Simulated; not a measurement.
# Simulated STM of V monolayer on Ir(111), started ferromagnetic, part 2 of 3

What would an STM show on V monolayer on Ir(111), started ferromagnetic at several biases?

Plane-wave DFT, PBE, built-in PAW (the session's first sound run).

So far. Step 2 (Relaxation): The work function of the upper face is 4.72 eV.

## Step 3: Images and spectra

This step: plane-wave DFT, PBE, built-in PAW; Tersoff-Hamann images.

In the Tersoff-Hamann model the current follows the density of the states between the Fermi level and the bias, at the tip's place. That density is a faint tail, so the mesh is dense, empty bands are added and converged tightly, and narrow windows give the spectrum.

File input.yaml:

```yaml
crystal:
  lattice:
    - [5.4305800795, 0.0, 0.0]
    - [1.3576450199, 2.3515101531, 0.0]
    - [0.0, 0.0, 25.8681001348]
  atoms:
    - { symbol: Ir, position: [0.33333333, 0.66666667, 0.3285900378] }
    - { symbol: Ir, position: [0.83333333, 0.66666667, 0.3285900378] }
    - { symbol: Ir, position: [0.0, 0.0, 0.4142950189] }
    - { symbol: Ir, position: [0.5, 0.0, 0.4142950189] }
    - { symbol: Ir, position: [0.1666666655, 0.3333333345, 0.4997075925] }
    - { symbol: Ir, position: [0.6666666655, 0.3333333345, 0.4997075925] }
    - { symbol: Ir, position: [0.3333333295, 0.6666666705, 0.5901673558] }
    - { symbol: Ir, position: [0.8333333295, 0.6666666705, 0.5901673558] }
    - { symbol: V, position: [-2.0e-09, 2.0e-09, 0.6712171632], spin: 3.0 }
    - { symbol: V, position: [0.499999998, 2.0e-09, 0.6712171632], spin: 3.0 }
magnetization:
  spin_polarized: true
kpoints:
  mp_grid: { grid: [12, 24, 1] }
hamiltonian:
  xc: pbe
scf:
  occupations: { method: fermi_dirac, width: 0.05 }
  convergence: { dr2_threshold: 1.0e-09 }
  n_extra_bands: 22
efield:
  axis: 3
  dipole_correction: true
  ramp_position: 0.97
  ramp_width: 0.06
output:
  band_densities:
    - { e_range: [-0.3, 0] }
    - { e_range: [-1.0, 0] }
    - { e_range: [-2.0, 0] }
    - { e_range: [0, 0.3] }
    - { e_range: [0, 1.0] }
    - { e_range: [0, 2.0] }
    - { e_range: [-2.0, -1.8] }
    - { e_range: [-1.8, -1.6] }
    - { e_range: [-1.6, -1.4] }
    - { e_range: [-1.4, -1.2] }
    - { e_range: [-1.2, -1.0] }
    - { e_range: [-1.0, -0.8] }
    - { e_range: [-0.8, -0.6] }
    - { e_range: [-0.6, -0.4] }
    - { e_range: [-0.4, -0.2] }
    - { e_range: [-0.2, 0.0] }
    - { e_range: [0.0, 0.2] }
    - { e_range: [0.2, 0.4] }
    - { e_range: [0.4, 0.6] }
    - { e_range: [0.6, 0.8] }
    - { e_range: [0.8, 1.0] }
    - { e_range: [1.0, 1.2] }
    - { e_range: [1.2, 1.4] }
    - { e_range: [1.4, 1.6] }
    - { e_range: [1.6, 1.8] }
    - { e_range: [1.8, 2.0] }
  band_residual_tolerance: 0.0001
  dos: { projected: true, e_range: [-5, 4] }
  write_potential: true
  write_density: true
  volumetric_format: npy
```

On the command line:

```bash
$ dft run input.yaml --threads 4 --pin off --max-ram 6144MiB --backend cpu --events-out ev --progress --plain --runs-dir out
```

Numbers of over 12 decimals in the logs are rounded to 6 here.

Log:

```text
[...]
Crystal: 10 atoms, lattice volume = 330.337 Å³
Basis set: ecut = 420 eV, 6445 PW (Γ)
Bands: 103, of which v1, the nominal top of the filled ones, is band 81 counted from 1 (80 counted from 0)
Symmetry: 4 space group operations
k-points: 85 of 288 (time reversal used)
[...]
Starting moments: Σ|m| = 6 μB on 2 of 10 sites
[...]
SCF iter   1: F=—  HF=-101307.746946 eV  |F-HF|=—  |Δ(HF+E_count)|=         —  Δρ=5.73e-2 (↑5.73e-2 ↓4.94e-2)  dr2=3.57e1  dr2_m=7.38e0  M=1.491 μB ∫|m|=1.879 μB  β_m=0.40  ethr=3.10e-3  p=-0.000 e·Å  D=-2.61e-7 V/Å  ΔV_dip=0.00 eV  dr2_dipole=1.12e1  V_vac-E_F(+/−)=6.76/6.76 eV  ⟨swp⟩=8.0  Hψ=75028  notcnv=0  defer=208
[...]
SCF iter  19: F=-101303.939187 eV  HF=-101303.939187 eV  |F-HF|=8.73e-11  |Δ(HF+E_count)|=  1.75e-10  Δρ=8.36e-8 (↑6.78e-8 ↓8.36e-8)  dr2=1.27e-10  dr2_m=1.12e-11  M=1.263 μB ∫|m|=1.568 μB  ethr=1.00e-12  p=0.064 e·Å  D=3.51e-2 V/Å  ΔV_dip=-0.91 eV  dr2_dipole=7.71e-11  V_vac-E_F(+/−)=4.57/5.48 eV  ⟨swp⟩=15.5  Hψ=56871  notcnv=0
SCF 1 converged in 19 iterations: F = -101303.939187 eV  dr2 = 1.27e-10
[...]
Symmetry: 2 space group operations
[...]
SCF iter   1: F=—  HF=-101303.939187 eV  |F-HF|=—  |Δ(HF+E_count)|=         —  Δρ=8.57e-8 (↑7.08e-8 ↓8.57e-8)  dr2=1.30e-10  dr2_m=1.16e-11  M=1.263 μB ∫|m|=1.568 μB  ethr=1.00e-12  p=0.064 e·Å  D=3.51e-2 V/Å  ΔV_dip=-0.91 eV  dr2_dipole=7.64e-11  V_vac-E_F(+/−)=4.57/5.48 eV  ⟨swp⟩=1.2  Hψ=67467  notcnv=0
efield: sawtooth ramp at fractional position 0.9700 (kept from the solve that this one continues, or follows in the run), width 0.0600; the density the first Hamiltonian is built on has a dipole p = 0.064 e·Å; the dipole correction subtracts the counter field D = 3.51e-2 V/Å, which shifts the + side's vacuum level by -0.91 eV against the − side's; the planar-averaged density in the ramp window peaks in size at 4.2e-6 e/Å³
[...]
SCF iter   2: F=—  HF=-101303.939187 eV  |F-HF|=—  |Δ(HF+E_count)|=   4.42e-8  Δρ=6.28e-6 (↑3.40e-6 ↓6.28e-6)  dr2=7.48e-6  dr2_m=9.48e-9  M=1.263 μB ∫|m|=1.568 μB  β_m=0.30  ethr=1.00e-12  p=0.064 e·Å  D=3.51e-2 V/Å  ΔV_dip=-0.91 eV  dr2_dipole=4.38e-6  V_vac-E_F(+/−)=4.57/5.48 eV  ⟨swp⟩=1.5  Hψ=53849  notcnv=0
[...]
SCF iter   4: F=—  HF=-101303.939187 eV  |F-HF|=—  |Δ(HF+E_count)|=   2.34e-8  Δρ=5.34e-7 (↑5.34e-7 ↓3.18e-7)  dr2=4.69e-9  dr2_m=4.74e-10  M=1.263 μB ∫|m|=1.568 μB  β_m=0.67  ethr=1.00e-12  p=0.064 e·Å  D=3.51e-2 V/Å  ΔV_dip=-0.91 eV  dr2_dipole=1.51e-9  V_vac-E_F(+/−)=4.57/5.48 eV  ⟨swp⟩=1.4  Hψ=46766  notcnv=0
[...]
NSCF: frozen V_eff on 55 k-points
[...]
SCF converged after 19 iterations
Magnetization: 1.2628 μB (81.6314 up, 80.3686 down)
Absolute magnetization: 1.5685 μB (∫|ρ↑−ρ↓|, with the PAW one-centre terms)
[...]
Per-site moments (μB) at R_I (Å): [(-0.022573, 1.120057), (-0.022573, 1.120057), (-0.014186, 1.117511), (-0.014186, 1.117511), (-0.00528924, 1.117511), (-0.00528924, 1.117511), (-0.024733, 1.079880), (-0.024733, 1.079880), (0.460914, 1.079880), (0.460914, 1.079880)]
Free energy (F): -101303.939187 eV
[...]
Internal energy: -101303.838546 eV  (E = F + TS)
E sigma→0 (E₀):  -101303.888866 eV
Entropy (-TS):   -0.100641 eV (-10.064 meV/atom)
Fermi energy:    7.346915 eV
Dipole field:    D = 0.035100 V/Å  (p = 0.064077 e·Å, saw-weighted, corrected)
Work function:   Φ+ = 4.5740 eV   Φ− = 5.4820 eV
[...]
--- Band table (eV; the first three rows and the last of 170) ---
  k-point 0 ↑: bands = [... 77 lower, 6.8441, 7.0114, 7.0114, 7.2546, 7.3898, 7.7776, 7.8507, 7.8507, ... 18 higher]
  k-point 1 ↑: bands = [... 77 lower, 6.8160, 7.0205, 7.0655, 7.1191, 7.2123, 7.7221, 7.8227, 7.8642, ... 18 higher]
  k-point 2 ↑: bands = [... 77 lower, 6.7066, 6.8139, 6.8436, 7.0410, 7.4353, 7.4376, 7.5906, 7.8463, ... 18 higher]
  k-point 84 ↓: bands = [... 77 lower, 7.1642, 7.1922, 7.1922, 7.7208, 7.7208, 8.3315, 8.3315, 8.6572, ... 18 higher]
--- Band densities, each state counted as filled ---
  window                                       electrons  max residual (eV)  cut levels
  e_range: [-0.3, 0]                 1.677083 + 2.100694             5.4e-6           0
  e_range: [-1, 0]                   6.496528 + 5.736111             5.4e-6           0
  e_range: [-2, 0]                 12.697917 + 11.916667             5.4e-6           0
  e_range: [0, 0.3]                  1.788194 + 2.232639             2.0e-5           0
  e_range: [0, 1]                    6.190972 + 6.944444             4.7e-5           0
  e_range: [0, 2]                  11.836806 + 11.260417             4.7e-5           0
  e_range: [-2, -1.8]                1.302083 + 1.416667             2.0e-6           0
  e_range: [-1.8, -1.6]              1.059028 + 0.934028             1.9e-6           0
  e_range: [-1.6, -1.4]              0.986111 + 1.246528             2.1e-6           0
  e_range: [-1.4, -1.2]              1.652778 + 0.881944             1.7e-6           0
  e_range: [-1.2, -1]                1.201389 + 1.701389             1.9e-6           0
  e_range: [-1, -0.8]                1.013889 + 0.822917             2.3e-6           0
  e_range: [-0.8, -0.6]              1.500000 + 1.149306             2.7e-6           0
  e_range: [-0.6, -0.4]              1.756944 + 1.104167             2.8e-6           0
  e_range: [-0.4, -0.2]              1.277778 + 1.142361             2.8e-6           0
  e_range: [-0.2, 0]                 0.947917 + 1.517361             5.4e-6           0
  e_range: [0, 0.2]                  1.059028 + 1.538194             2.0e-5           0
  e_range: [0.2, 0.4]                1.541667 + 1.635417             1.9e-5           0
  e_range: [0.4, 0.6]                1.065972 + 1.107639             3.2e-5           0
  e_range: [0.6, 0.8]                1.204861 + 1.395833             4.7e-5           0
  e_range: [0.8, 1]                  1.319444 + 1.267361             3.7e-5           0
  e_range: [1, 1.2]                  1.197917 + 0.642361             2.7e-5           0
  e_range: [1.2, 1.4]                0.809028 + 0.854167             2.8e-5           0
  e_range: [1.4, 1.6]                1.229167 + 0.965278             2.1e-5           0
  e_range: [1.6, 1.8]                1.173611 + 1.104167             3.4e-5           0
  e_range: [1.8, 2]                  1.236111 + 0.750000             1.5e-5           0
```

It took 9.2 min on 4 threads of Arm Neoverse V2, shared host; peak memory 5.3 GiB; 36 min of CPU time.

This step gave:

```yaml
energy_at_zero_smearing: -101303.8889 eV
total_moment: 1.263 μB
work_function_upper_face: 4.574 eV
work_function_lower_face: 5.482 eV
dipole_along_the_normal: 0.06408 e·Å
decay_constant_at_minus_0p3_v: 1.179 Å⁻¹
decay_constant_at_minus_1_v: 1.148 Å⁻¹
decay_constant_at_minus_2_v: 1.175 Å⁻¹
decay_constant_at_plus_0p3_v: 1.071 Å⁻¹
decay_constant_at_plus_1_v: 1.088 Å⁻¹
decay_constant_at_plus_2_v: 1.087 Å⁻¹
step_between_the_vacuum_levels: -0.9080 eV
```

Tip height over the top atom over a1 and a2. Constant current at the density 3.017e-04 e/Å^3, sample bias +0.3 V.

Ten even steps from '0' (3.488 Å) to '9' (3.507 Å):
```
00357876410035787641
11257887521125788752
21357888642135788864
32357898753235789875
43457899864345789986
54457899875445789987
65567899986556789998
76667899987666789998
77667889987766788998
77777788887777778888
77777778887777777888
77777777777777777777
67777766666777776666
56777765555677776555
45677665444567766544
34677764323467776432
23567764212356776421
12467764211246776421
01467765200146776520
01357775310135777531
```
Columns: a1 from 0 to 0.95; rows upwards: a2 from 0 to 0.95.

Tip height over the top atom over a1 and a2. Constant current at the density 2.016e-04 e/Å^3, sample bias +0.3 V, tip polarisation 0.4 along the up spin.

Ten even steps from '_' (3.487 Å) to '@' (3.507 Å):
```
____::++##%%%%**==::____::++##%%%%**==::
____::++##%%%%##++::____::++##%%%%##++::
::..::++##%%@@%%**==::..::++##%%@@%%**==
--::--++##%%@@%%##++--::--++##%%@@%%##++
======++##@@@@@@%%**======++##@@@@@@%%**
**====**##%%@@@@%%##**====**##%%@@@@%%##
****++**##%%@@@@@@%%****++**##%%@@@@@@%%
%%******##%%@@@@@@%%%%******##%%@@@@@@%%
%%##****%%%%@@@@@@%%%%##****%%%%@@@@@@%%
%%%%######%%%%%%%%%%%%%%######%%%%%%%%%%
%%%%######%%%%%%%%%%%%%%######%%%%%%%%%%
%%%%################%%%%################
**##########**********##########********
****########****++++****########****++++
==****######**++======****######**++====
--==**######**==--::--==**######**==--::
::==++**####**==::::::==++**####**==::::
__::==**####**==::____::==**####**==::__
__..==**%%%%**++::____..==**%%%%**++::__
____--**##%%##**--______--**##%%##**--__
```
Columns: a1 from 0 to 0.95; rows upwards: a2 from 0 to 0.95.

Tip height over the top atom over a1 and a2. Constant current at the density 6.551e-04 e/Å^3, sample bias +2 V, tip polarisation 0.4 along the up spin.

Ten even steps from '0' (3.478 Å) to '9' (3.532 Å):
```
99752124689975212468
99753113589975311358
88753102478875310247
78753101357875310135
67653100246765310024
45543100134554310013
34442100023444210002
23332100012333210001
22222100012222210001
12222111111222211111
21111122222111112222
22111223332211122333
32111234443211123444
43211234554321123455
64211235676421123567
75321235787532123578
87421236788742123678
98532235899853223589
98642135799864213579
99742124799974212479
```
Columns: a1 from 0 to 0.95; rows upwards: a2 from 0 to 0.95.

Tip height over the top atom over a1 and a2. Constant current at the density 4.561e-04 e/Å^3, sample bias -2 V.

Ten even steps from '0' (3.476 Å) to '9' (3.512 Å):
```
00257886410025788641
00257887520025788752
11257898631125789863
32357898753235789875
43357899864335789986
55557899875555789987
66567899986656789998
87678899988767889998
88778899998877889999
88888888888888888888
88888888888888888888
88898887778889888777
68899876666889987666
57899875555789987555
46789865434678986543
35688865323568886532
13578864211357886421
02578875200257887520
01368875200136887520
00358885300035888530
```
Columns: a1 from 0 to 0.95; rows upwards: a2 from 0 to 0.95.

Density over a1 and a2. Constant height 3.5 Å over the top atom, sample bias +2 V.

Values in units of 1e-4 e/Å³, 12 rows by 16 columns, each cell a mean:
```
7.9 7.9 7.7 7.5 7.4 7.5 7.6 7.8 7.9 7.9 7.7 7.5 7.4 7.5 7.6 7.8
7.9 7.8 7.7 7.6 7.4 7.4 7.5 7.7 7.9 7.8 7.7 7.6 7.4 7.4 7.5 7.7
7.7 7.8 7.7 7.6 7.4 7.4 7.4 7.6 7.7 7.8 7.7 7.6 7.4 7.4 7.4 7.6
7.6 7.7 7.6 7.5 7.4 7.3 7.4 7.5 7.6 7.7 7.6 7.5 7.4 7.3 7.4 7.5
7.5 7.6 7.6 7.5 7.4 7.3 7.4 7.4 7.5 7.6 7.6 7.5 7.4 7.3 7.4 7.4
7.4 7.5 7.5 7.5 7.4 7.4 7.4 7.4 7.4 7.5 7.5 7.5 7.4 7.4 7.4 7.4
7.5 7.4 7.4 7.4 7.5 7.5 7.5 7.5 7.5 7.4 7.4 7.4 7.5 7.5 7.5 7.5
7.5 7.5 7.4 7.4 7.5 7.5 7.6 7.6 7.5 7.5 7.4 7.4 7.5 7.5 7.6 7.6
7.7 7.6 7.5 7.4 7.5 7.6 7.7 7.7 7.7 7.6 7.5 7.4 7.5 7.6 7.7 7.7
7.8 7.7 7.5 7.4 7.5 7.6 7.8 7.8 7.8 7.7 7.5 7.4 7.5 7.6 7.8 7.8
7.9 7.8 7.6 7.5 7.5 7.6 7.8 7.9 7.9 7.8 7.6 7.5 7.5 7.6 7.8 7.9
7.9 7.8 7.7 7.5 7.5 7.6 7.7 7.9 7.9 7.8 7.7 7.5 7.5 7.6 7.7 7.9
```
Columns: a1 from 0 to 0.95; rows upwards: a2 from 0 to 0.95.

Local density of states 4 A over the top atom against energy, zero at the Fermi level; values in e/(Å³ eV):

| energy (eV) | mean over the cell | over the first top atom | over the second top atom | over V (atom 9) | over Ir (atom 7) |
| --- | --- | --- | --- | --- | --- |
| -1.90 | 1.1e-5 | 1.1e-5 | 1.1e-5 | 1.1e-5 | 1.1e-5 |
| -1.70 | 1.8e-5 | 1.7e-5 | 1.7e-5 | 1.7e-5 | 1.8e-5 |
| -1.50 | 1.6e-5 | 1.6e-5 | 1.6e-5 | 1.6e-5 | 1.7e-5 |
| -1.30 | 3.6e-5 | 3.5e-5 | 3.5e-5 | 3.5e-5 | 3.7e-5 |
| -1.10 | 3.5e-5 | 3.3e-5 | 3.3e-5 | 3.3e-5 | 3.6e-5 |
| -0.90 | 1.4e-5 | 1.2e-5 | 1.2e-5 | 1.2e-5 | 1.4e-5 |
| -0.70 | 1.0e-4 | 1.0e-4 | 1.0e-4 | 1.0e-4 | 1.0e-4 |
| -0.50 | 2.8e-4 | 2.7e-4 | 2.7e-4 | 2.7e-4 | 2.8e-4 |
| -0.30 | 1.2e-4 | 1.2e-4 | 1.2e-4 | 1.2e-4 | 1.2e-4 |
| -0.10 | 7.8e-5 | 7.4e-5 | 7.4e-5 | 7.4e-5 | 8.0e-5 |
| 0.10 | 4.5e-4 | 4.4e-4 | 4.4e-4 | 4.4e-4 | 4.5e-4 |
| 0.30 | 1.3e-4 | 1.3e-4 | 1.3e-4 | 1.3e-4 | 1.3e-4 |
| 0.50 | 6.7e-5 | 6.5e-5 | 6.5e-5 | 6.5e-5 | 6.7e-5 |
| 0.70 | 8.9e-5 | 8.9e-5 | 8.9e-5 | 8.9e-5 | 8.8e-5 |
| 0.90 | 1.1e-4 | 1.1e-4 | 1.1e-4 | 1.1e-4 | 1.1e-4 |
| 1.10 | 9.5e-5 | 1.0e-4 | 1.0e-4 | 1.0e-4 | 9.1e-5 |
| 1.30 | 8.0e-5 | 8.7e-5 | 8.7e-5 | 8.7e-5 | 7.6e-5 |
| 1.50 | 9.5e-5 | 1.1e-4 | 1.1e-4 | 1.1e-4 | 8.9e-5 |
| 1.70 | 8.3e-5 | 9.5e-5 | 9.5e-5 | 9.5e-5 | 7.7e-5 |
| 1.90 | 9.0e-5 | 1.0e-4 | 1.0e-4 | 1.0e-4 | 8.5e-5 |

Spin polarisation of the vacuum states at 4 A against energy, zero at the Fermi level:

| energy (eV) | mean over the cell | over the first top atom | over the second top atom | over V (atom 9) | over Ir (atom 7) |
| --- | --- | --- | --- | --- | --- |
| -1.90 | 0.822 | 0.827 | 0.827 | 0.827 | 0.826 |
| -1.70 | 0.593 | 0.588 | 0.588 | 0.588 | 0.595 |
| -1.50 | 0.245 | 0.230 | 0.230 | 0.230 | 0.247 |
| -1.30 | 0.879 | 0.880 | 0.880 | 0.880 | 0.880 |
| -1.10 | -0.404 | -0.429 | -0.429 | -0.429 | -0.394 |
| -0.90 | -0.0465 | -0.0742 | -0.0742 | -0.0742 | -0.0232 |
| -0.70 | 0.738 | 0.752 | 0.752 | 0.752 | 0.732 |
| -0.50 | 0.886 | 0.890 | 0.890 | 0.890 | 0.884 |
| -0.30 | 0.820 | 0.832 | 0.832 | 0.832 | 0.813 |
| -0.10 | -0.170 | -0.159 | -0.159 | -0.159 | -0.175 |
| 0.10 | -0.899 | -0.903 | -0.903 | -0.903 | -0.895 |
| 0.30 | -0.409 | -0.395 | -0.395 | -0.395 | -0.418 |
| 0.50 | 0.369 | 0.414 | 0.414 | 0.414 | 0.344 |
| 0.70 | -0.213 | -0.195 | -0.195 | -0.195 | -0.227 |
| 0.90 | 0.00822 | 0.0260 | 0.0260 | 0.0260 | -0.00544 |
| 1.10 | 0.129 | 0.153 | 0.153 | 0.153 | 0.112 |
| 1.30 | 0.0433 | 0.0761 | 0.0761 | 0.0761 | 0.0313 |
| 1.50 | -0.207 | -0.147 | -0.147 | -0.147 | -0.237 |
| 1.70 | -0.140 | -0.110 | -0.110 | -0.110 | -0.168 |
| 1.90 | 0.180 | 0.171 | 0.171 | 0.171 | 0.210 |

States from -1 to 0 eV. Table of planar mean of the window's density by height over the top atom:

| height over the top atom (Å) | planar mean of the window's density (e/Å³) |
| --- | --- |
| 1.50 | 0.0263 |
| 1.75 | 0.0164 |
| 2.00 | 0.00994 |
| 2.25 | 0.00589 |
| 2.50 | 0.00343 |
| 2.75 | 0.00198 |
| 3.00 | 0.00114 |
| 3.25 | 6.5e-4 |
| 3.50 | 3.7e-4 |
| 3.75 | 2.1e-4 |
| 4.00 | 1.2e-4 |
| 4.25 | 6.7e-5 |
| 4.50 | 3.7e-5 |
| 4.75 | 2.1e-5 |
| 5.00 | 1.1e-5 |
| 5.25 | 6.4e-6 |
| 5.50 | 3.5e-6 |
| 5.75 | 1.9e-6 |
| 6.00 | 1.1e-6 |
| 6.25 | 5.8e-7 |
| 6.50 | 3.2e-7 |
| 6.75 | 1.8e-7 |
| 7.00 | 9.6e-8 |

Projected DOS per atom over height of the atomic layer and energy from the Fermi level. Layers: Ir2 Ir2 Ir2 Ir2 V2 from below.

Values in states/eV, 22 rows by 5 columns, each cell a mean:
```
0.17 0.21 0.20 0.21 0.37
0.21 0.20 0.19 0.24 0.61
0.21 0.22 0.20 0.23 0.83
0.24 0.21 0.20 0.30 1.20
0.28 0.25 0.26 0.65 2.57
0.42 0.31 0.47 0.90 2.91
0.54 0.46 0.73 0.79 2.14
1.12 1.42 1.03 0.75 1.48
1.44 1.51 1.27 0.74 1.34
1.32 1.12 0.99 0.65 2.19
1.29 0.94 0.99 0.64 2.33
1.17 0.87 0.82 0.88 2.01
1.67 1.03 1.22 1.29 1.35
1.31 0.76 1.21 1.18 0.92
1.46 0.95 1.19 1.33 0.97
1.22 0.70 0.93 1.14 0.58
1.74 0.91 1.16 1.09 0.44
2.22 1.53 1.51 1.18 0.30
1.47 1.53 1.30 1.65 0.40
1.27 1.48 1.68 1.57 0.37
0.74 0.95 0.90 1.43 0.31
1.07 1.11 1.27 1.77 0.42
```
Columns: height of the atomic layer (Å) from 8.5 to 17.4 (not evenly spaced); rows upwards: energy from the Fermi level (eV) from -4.97 to 3.92.

Site moment by atom:

| atom | site moment (μB) |
| --- | --- |
| Ir1 | -0.023 |
| Ir2 | -0.023 |
| Ir3 | -0.014 |
| Ir4 | -0.014 |
| Ir5 | -0.005 |
| Ir6 | -0.005 |
| Ir7 | -0.025 |
| Ir8 | -0.025 |
| V9 | 0.461 |
| V10 | 0.461 |

Spin density in the ca plane at fractional y = 0.000, with atoms of Ir and V within 0.2 Å of it.

Values in e/Å³, 8 rows by 16 columns, each cell a mean:
```
0.00 0.00 0.00 0.00 0.00 0.00 0.00 0.00 0.07 0.16 0.03 0.00 0.00 0.00 0.00 0.00
0.00 0.00 0.00 0.00 0.00 0.00 0.00 0.00 0.01 0.03 0.02 0.00 0.00 0.00 0.00 0.00
0.00 0.00 0.00 0.00 0.00 0.00 0.00 0.00 0.01 0.05 0.02 0.00 0.00 0.00 0.00 0.00
0.00 0.00 0.00 0.00 0.00 0.00 0.00 0.00 0.10 0.24 0.03 0.00 0.00 0.00 0.00 0.00
0.00 0.00 0.00 0.00 0.00 0.00 0.00 0.00 0.07 0.16 0.03 0.00 0.00 0.00 0.00 0.00
0.00 0.00 0.00 0.00 0.00 0.00 0.00 0.00 0.01 0.03 0.02 0.00 0.00 0.00 0.00 0.00
0.00 0.00 0.00 0.00 0.00 0.00 0.00 0.00 0.01 0.05 0.02 0.00 0.00 0.00 0.00 0.00
0.00 0.00 0.00 0.00 0.00 0.00 0.00 0.00 0.10 0.24 0.03 0.00 0.00 0.00 0.00 0.00
```
Columns run along c (16.0 Å, from fractional 0.32 to 0.94 of the cell), rows up along a (5.4 Å). Atoms in or near the plane, at fractional coordinates: Ir at (0.41, 0.00), Ir at (0.41, 0.50), V at (0.67, 0.00), V at (0.67, 0.50).

(Part 2 of 3 ends here.)

[Logs are printed without paths, hosts, clocks, repeated set-up lines and the standing remarks that a program may print on its own settings, such as how far it seeks lower states.]

[Hosts, paths, dates, database ids (printed as entryN), source tags and the programs' standing remarks are cut or masked in the printed files.]
